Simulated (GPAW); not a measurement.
# Co2 Os8 Co2 0001: parallel and opposed starts

A self-consistent run ends on one state, which hangs on the start. Several orders of Co2 Os8 Co2 0001 are started in GPAW and their energies compared.

Calculated with GPAW 26.7.0; PBE; plane waves with GPAW's PAW setups, scalar-relativistic.

## 1. Starting point

The cell holds 12 atoms: 4 Co and 8 Os. Its edges and angles: a = 2.734 Å, b = 2.734 Å, c = 34.446 Å, α = 90.0°, β = 90.0°, γ = 120.0°. ideal sites on the substrate's mesh, layer spacings from atomic volumes, unrelaxed, 12 A of vacuum. Vacuum lies along c.

As a file:

```cif
data_structure
_symmetry_space_group_name_H-M 'P 1'
_symmetry_Int_Tables_number 1
_cell_length_a 2.7340
_cell_length_b 2.7340
_cell_length_c 34.4459
_cell_angle_alpha 90.000
_cell_angle_beta 90.000
_cell_angle_gamma 120.000
_cell_volume 222.98
loop_
_atom_site_label
_atom_site_type_symbol
_atom_site_fract_x
_atom_site_fract_y
_atom_site_fract_z
_atom_site_occupancy
Co1 Co 0.00000 0.00000 0.17419 1
Co2 Co 0.33333 0.66667 0.22397 1
Os3 Os 0.00000 0.00000 0.28025 1
Os4 Os 0.33333 0.66667 0.34303 1
Os5 Os 0.00000 0.00000 0.40582 1
Os6 Os 0.33333 0.66667 0.46861 1
Os7 Os 0.00000 0.00000 0.53139 1
Os8 Os 0.33333 0.66667 0.59418 1
Os9 Os 0.00000 0.00000 0.65697 1
Os10 Os 0.33333 0.66667 0.71975 1
Co11 Co 0.00000 0.00000 0.77603 1
Co12 Co 0.33333 0.66667 0.82581 1
```

## 2. Start 1: ferro ++++

Parallel moments need no larger cell; this start tests for a ferromagnetic state only.

Input file order1.py:

```python
import json
import numpy as np
from ase import Atoms
from ase.parallel import paropen, parprint
from gpaw import GPAW

atoms = Atoms(['Co', 'Co', 'Os', 'Os', 'Os', 'Os', 'Os', 'Os', 'Os', 'Os', 'Co', 'Co'],
    cell=[[2.734, 0.0, 0.0],
         [-1.367, 2.367713, 0.0],
         [0.0, 0.0, 34.445949]],
    scaled_positions=[[0.0, 0.0, 0.174186],
         [0.333333, 0.666667, 0.223966],
         [0.0, 0.0, 0.280249],
         [0.333333, 0.666667, 0.343035],
         [0.0, 0.0, 0.405821],
         [0.333333, 0.666667, 0.468607],
         [0.0, 0.0, 0.531393],
         [0.333333, 0.666667, 0.594179],
         [0.0, 0.0, 0.656965],
         [0.333333, 0.666667, 0.719751],
         [0.0, 0.0, 0.776034],
         [0.333333, 0.666667, 0.825814]],
    pbc=True,
    magmoms=[1.8, 1.8, 0.0, 0.0, 0.0, 0.0, 0.0, 0.0, 0.0, 0.0, 1.8, 1.8])
atoms.calc = GPAW(mode={'name': 'pw', 'ecut': 450},
    xc='PBE',
    kpts={'size': (20, 20, 1), 'gamma': True},
    occupations={'name': 'fermi-dirac', 'width': 0.05},
    convergence={'density': 1e-05, 'energy': 1e-05},
    maxiter=200,
    mixer={'name': 'pulay', 'beta': 0.03, 'nmaxold': 8, 'weight': 100},
    symmetry={'tolerance': 1e-4},
    txt='order1.txt')
e = atoms.get_potential_energy(force_consistent=True)
res = {'free_energy': e, 'energy_sigma0': atoms.get_potential_energy(), 'fermi_energy': atoms.calc.get_fermi_level()}
res['moments'] = atoms.get_magnetic_moments().tolist()
res['total'] = atoms.get_magnetic_moment()
parprint('site moments (muB):', np.round(res['moments'], 3))
parprint(f"total moment: {res['total']:.3f} muB")
parprint(f'free energy: {e:.6f} eV')
atoms.calc.write('order1.gpw')
with paropen('results.json', 'w') as f:
    json.dump(res, f)
```

Run with:

```bash
$ OMP_NUM_THREADS=1 mpirun -n 4 gpaw python order1.py > order1.log
```

Numbers of over 12 decimals in the logs are rounded to 6 here.

The log of the run:

```text
site moments (muB): [ 1.849  1.388 -0.036 -0.026  0.023 -0.009 -0.009  0.023 -0.026 -0.036
  1.388  1.849]
total moment: 6.249 muB
free energy: -119.064835 eV

--- order1.txt ---
Input parameters:
  mode=PW(ecut=450),
  convergence={'density': 1e-05, 'energy': 1e-05},
  kpts=MonkhorstPack(size=(20, 20, 1), gamma=True),
  maxiter=200,
  mixer=Pulay(name='pulay', nmaxold=8, beta=0.03, weight=100, sigma=0.015, g_ss=None),
  occupations=Occupations(name='fermi-dirac', width=0.05),
  symmetry=Symmetry(tolerance=0.0001),
  xc=XC(name='PBE')

Diagonalizing LCAO Hamiltonian
Converting LCAO to pw mode

        Co

       Co

        Os

       Os

        Os

       Os
        Os

       Os

        Os

       Os

        Co

       Co

Atoms  # Å, Bohr magnetons
|    | symbol |         x |        y |         z |    initial magnetic moments |
|----|--------|-----------|----------|-----------|-----------------------------|
|  0 |     Co |  0.000000 | 0.000000 |  6.000002 | ( 0.0000,  0.0000,  1.8000) |
|  1 |     Co | -0.000001 | 1.578476 |  7.714721 | ( 0.0000,  0.0000,  1.8000) |
|  2 |     Os |  0.000000 | 0.000000 |  9.653443 | ( 0.0000,  0.0000,  0.0000) |
|  3 |     Os | -0.000001 | 1.578476 | 11.816166 | ( 0.0000,  0.0000,  0.0000) |
|  4 |     Os |  0.000000 | 0.000000 | 13.978889 | ( 0.0000,  0.0000,  0.0000) |
|  5 |     Os | -0.000001 | 1.578476 | 16.141613 | ( 0.0000,  0.0000,  0.0000) |
|  6 |     Os |  0.000000 | 0.000000 | 18.304336 | ( 0.0000,  0.0000,  0.0000) |
|  7 |     Os | -0.000001 | 1.578476 | 20.467060 | ( 0.0000,  0.0000,  0.0000) |
|  8 |     Os |  0.000000 | 0.000000 | 22.629783 | ( 0.0000,  0.0000,  0.0000) |
|  9 |     Os | -0.000001 | 1.578476 | 24.792506 | ( 0.0000,  0.0000,  0.0000) |
| 10 |     Co |  0.000000 | 0.000000 | 26.731228 | ( 0.0000,  0.0000,  1.8000) |
| 11 |     Co | -0.000001 | 1.578476 | 28.445947 | ( 0.0000,  0.0000,  1.8000) |

Unit cell  # Å
| periodic |         x |        y |         z |   lengths |     angles |
|----------|-----------|----------|-----------|-----------|------------|
|      yes |  2.734000 | 0.000000 |  0.000000 |  2.734000 |  90.000000 |
|      yes | -1.367000 | 2.367713 |  0.000000 |  2.734000 |  90.000000 |
|      yes |  0.000000 | 0.000000 | 34.445949 | 34.445949 | 120.000005 |

Number of symmetries: 6

BZ-sampling:
  Number of BZ points: 400
  Number of IBZ points: 44

  Monkhorst-Pack size: [20, 20, 1]
  Monkhorst-Pack shift: [0.025, 0.025, 0.0]

K-points  # in reciprocal-cell coordinates
|     |                                coordinates |     weight |
|-----|--------------------------------------------|------------|
|   0 | ( -0.00000000,  -0.00000000,   0.00000000) | 0.00250000 |
|   1 | (  0.05000000,  -0.00000000,   0.00000000) | 0.01500000 |
|   2 | (  0.10000000,  -0.05000000,   0.00000000) | 0.01500000 |
|   3 | (  0.10000000,  -0.00000000,   0.00000000) | 0.01500000 |
|   4 | (  0.15000000,  -0.05000000,   0.00000000) | 0.03000000 |
|   5 | (  0.15000000,  -0.00000000,   0.00000000) | 0.01500000 |
|   6 | (  0.20000000,  -0.10000000,   0.00000000) | 0.01500000 |
|   7 | (  0.20000000,  -0.05000000,   0.00000000) | 0.03000000 |
|   8 | (  0.20000000,  -0.00000000,   0.00000000) | 0.01500000 |
|   9 | (  0.25000000,  -0.10000000,   0.00000000) | 0.03000000 |
| ... |                                            |            |
|  43 | (  0.50000000,   0.50000000,   0.00000000) | 0.00750000 |

Plane wave coefficients: 4868
Cutoff: 450.000000 eV

Spin-components: 2 (collinear spins)
Bands:           98
Projectors:      72
Spin-degeneracy: 1
Datatype:        complex128

Parallelization:
  kpt:    4
  domain: 1
  band:   1

Density:
  Valence electrons: 148.0
  Components: 2
  Grid points: [ 14  14 175]
  Charge: 0.0  # |e|

Potential:
  Grid points: [ 14  14 175]

species:
  Co:
    name:    Cobalt
    Z:       27.0
    valence: 9
    core:    18
    charge:  0.0  # [|e|]
    compensation charges:
      type: gauss
      rc: 0.32  # [Å]
      lmax: 2
    cutoffs:
      filter: 1.87  # [Å]
      core: 2.55  # [Å]
    projectors
    | kind |    occ | energy [eV] | rcut [Å] |
    |------|--------|-------------|----------|
    |   4s |  2.000 |      -5.469 |    1.005 |
    |   4p |  0.000 |      -1.277 |    1.058 |
    |   3d |  7.000 |      -8.205 |    1.005 |
    |    s |        |      21.742 |    1.005 |
    |    p |        |      25.934 |    1.058 |
    |    d |        |      19.007 |    1.005 |

    Using partial waves for Co as LCAO basis

  Os:
    name:    Osmium
    Z:       76.0
    valence: 14
    core:    62
    charge:  0.0  # [|e|]
    compensation charges:
      type: gauss
      rc: 0.39  # [Å]
      lmax: 2
    cutoffs:
      filter: 2.36  # [Å]
      core: 2.55  # [Å]
    projectors
    | kind |    occ | energy [eV] | rcut [Å] |
    |------|--------|-------------|----------|
    |   6s |  2.000 |      -6.125 |    1.349 |
    |   5p |  6.000 |     -50.878 |    1.397 |
    |   6p |  0.000 |      -1.276 |    1.397 |
    |   5d |  6.000 |      -6.274 |    1.244 |
    |    s |        |      21.086 |    1.349 |
    |    d |        |      20.938 |    1.244 |

    Using partial waves for Os as LCAO basis

Reference energy: -3903002.495931  # eV

eigensolver:
  PPCG
  Converge bands: occupied
  niter=2

density mixing:
  Pulay-Mixer
  Linear mixing parameters: 0.03
  Old densities: 8
  Fourier metric: weight=100, sigma=0.015

occupation numbers:
  Fermi-Dirac:
    width: 0.0500  # eV

poisson solver:
  ecut: 3600.000000  # eV

xc functional:
  name: PBE with 2 nearest neighbor stencil

convergence criteria:
- Maximum integral of absolute [dens]ity change: 1e-05 electrons / valence electron
- Maximum [total energy] change in last 3 cyles: 1e-05 eV / valence electron
- Maximum integral of absolute [eigenst]ate change: 4e-08 eV^2 / valence electron
maximum number of iterations: 200

SCF iterations
|iter     |      energy | eigst |  dens |  magmom |
|---------|-------------|-------|-------|---------|
|iter:   1|       0s | -143.384421 | +0.56 |       |  +7.2064|
|iter:   2|      18s | -470.924083 | +1.14 | -0.74 |  +7.0204|
|iter:   3|      37s | -125.771478 | +0.13 | -0.38 |  +6.9942|
|iter:   4|      55s | -122.475976 | -0.91 | -1.05 |  +6.9967|
|iter:   5|      73s | -122.376127 | -1.93 | -1.18 |  +6.9919|
|iter:   6|      92s | -121.017249 | -1.93 | -1.18 |  +6.9335|
|iter:   7|     110s | -120.411708 | -2.35 | -1.20 |  +6.9071|
|iter:   8|     129s | -119.766923 | -1.61 | -1.24 |  +6.7893|
|iter:   9|     147s | -119.609499 | -2.02 | -1.33 |  +6.7836|
|iter:  10|     166s | -119.037833 | -1.79 | -1.36 |  +6.6636|
[... 41 iterations left out ...]
|iter:  52|     907s | -119.024793c| -7.95c| -4.61 |  +6.2486|
|iter:  53|     916s | -119.024793c| -7.86c| -4.65 |  +6.2487|
|iter:  54|     925s | -119.024793c| -7.84c| -4.69 |  +6.2486|
|iter:  55|     934s | -119.024793c| -7.84c| -4.75 |  +6.2488|
|iter:  56|     943s | -119.024793c| -7.81c| -4.80 |  +6.2489|
|iter:  57|     951s | -119.024793c| -7.99c| -4.86 |  +6.2489|
|iter:  58|     960s | -119.024793c| -8.24c| -4.90 |  +6.2489|
|iter:  59|     969s | -119.024793c| -8.45c| -4.93 |  +6.2489|
|iter:  60|     978s | -119.024793c| -8.30c| -4.99 |  +6.2490|
|iter:  61|     987s | -119.024793c| -8.44c| -5.14c|  +6.2491|

Converged in 61 steps
Energy contributions relative to reference atoms: (reference = -3903002.495931)

Energy contributions:
  Kinetic:          68.289970
  Coulomb:         -68.445159
  Zero:             -0.696202
  External:          0.000000
  Xc:             -118.133359
  Entropy:          -0.080085
  Spinorbit:         0.000000
  ----------------------------
  Free energy:    -119.064835
  Extrapolated:   -119.024793

dipole moment: (-45.840635, -35.705245, -0.000088)  # |e|*Ang

Total magnetic moment: (0.000000, 0.000000, 6.249119)

Local magnetic moments
|        x |        y |         z |
|----------|----------|-----------|
| 0.000000 | 0.000000 |  1.848969 |  # Co   0
| 0.000000 | 0.000000 |  1.387553 |  # Co   1
| 0.000000 | 0.000000 | -0.035755 |  # Os   2
| 0.000000 | 0.000000 | -0.025993 |  # Os   3
| 0.000000 | 0.000000 |  0.022897 |  # Os   4
| 0.000000 | 0.000000 | -0.008964 |  # Os   5
| 0.000000 | 0.000000 | -0.008964 |  # Os   6
| 0.000000 | 0.000000 |  0.022898 |  # Os   7
| 0.000000 | 0.000000 | -0.025993 |  # Os   8
| 0.000000 | 0.000000 | -0.035755 |  # Os   9
| 0.000000 | 0.000000 |  1.387557 |  # Co  10
| 0.000000 | 0.000000 |  1.848968 |  # Co  11

Fermi level: 8.740
Eigenvalues  # (at kpt = [-0.000, -0.000, 0.000])
| band index |      eig [eV] | occ [0-1] |      eig [eV] | occ [0-1] |
|------------|---------------|-----------|---------------|-----------|
|          0 |       -37.961 |     1.000 |       -37.961 |     1.000 |
|        ... |               |           |               |           |
|         73 |         7.392 |     1.000 |         8.403 |     0.999 |
|         74 |         7.447 |     1.000 |         8.404 |     0.999 |
|         75 |         7.448 |     1.000 |         8.523 |     0.987 |
|         76 |         7.768 |     1.000 |         8.525 |     0.987 |
|         77 |         7.768 |     1.000 |         8.697 |     0.700 |
|         78 |         7.908 |     1.000 |         8.697 |     0.699 |
|         79 |         7.908 |     1.000 |         9.034 |     0.003 |
|         80 |         8.207 |     1.000 |         9.034 |     0.003 |
|         81 |         8.211 |     1.000 |         9.409 |     0.000 |
|         82 |         8.211 |     1.000 |         9.409 |     0.000 |
|         83 |         8.794 |     0.253 |         9.539 |     0.000 |
|         84 |         8.794 |     0.253 |         9.539 |     0.000 |
|         85 |         9.395 |     0.000 |         9.675 |     0.000 |
|         86 |         9.395 |     0.000 |         9.675 |     0.000 |
|         87 |         9.739 |     0.000 |         9.875 |     0.000 |
|         88 |         9.782 |     0.000 |         9.910 |     0.000 |
|        ... |               |           |               |           |
|         97 |        12.900 |     0.000 |        12.908 |     0.000 |

No gap
No difference between direct/indirect transitions
```

Elapsed: 17 min, on 4 MPI ranks of Arm Neoverse V2, shared host; peak memory 1.8 GiB; 68 min of CPU time.

Spin moment in the augmentation sphere by atom:

```
atom  spin moment in the augmentation sphere (μB)
 Co1                                         1.85
 Co2                                         1.39
 Os3                                        -0.04
 Os4                                        -0.03
 Os5                                         0.02
 Os6                                        -0.01
 Os7                                        -0.01
 Os8                                         0.02
 Os9                                        -0.03
Os10                                        -0.04
Co11                                         1.39
Co12                                         1.85
```

This step gave:

- magnetization: 6.249 μB
- final state: ferromagnetic

After 61 cycles the largest moment stands at 1.85 μB.

(Continued in part 2 of 2.)

[Logs and program files are shortened in this print: banners, set-up blocks, solver, clock and traceback lines can be left out without a mark of their own.]

[Logs are printed without paths, hosts, clocks, repeated set-up lines and the standing remarks that a program may print on its own settings, such as how far it seeks lower states.]

[Hosts, paths, dates, database ids (printed as entryN), source tags and the programs' standing remarks are cut or masked in the printed files.]

[Where a cell is said to come from a database of computed structures, the database is the Materials Project.]
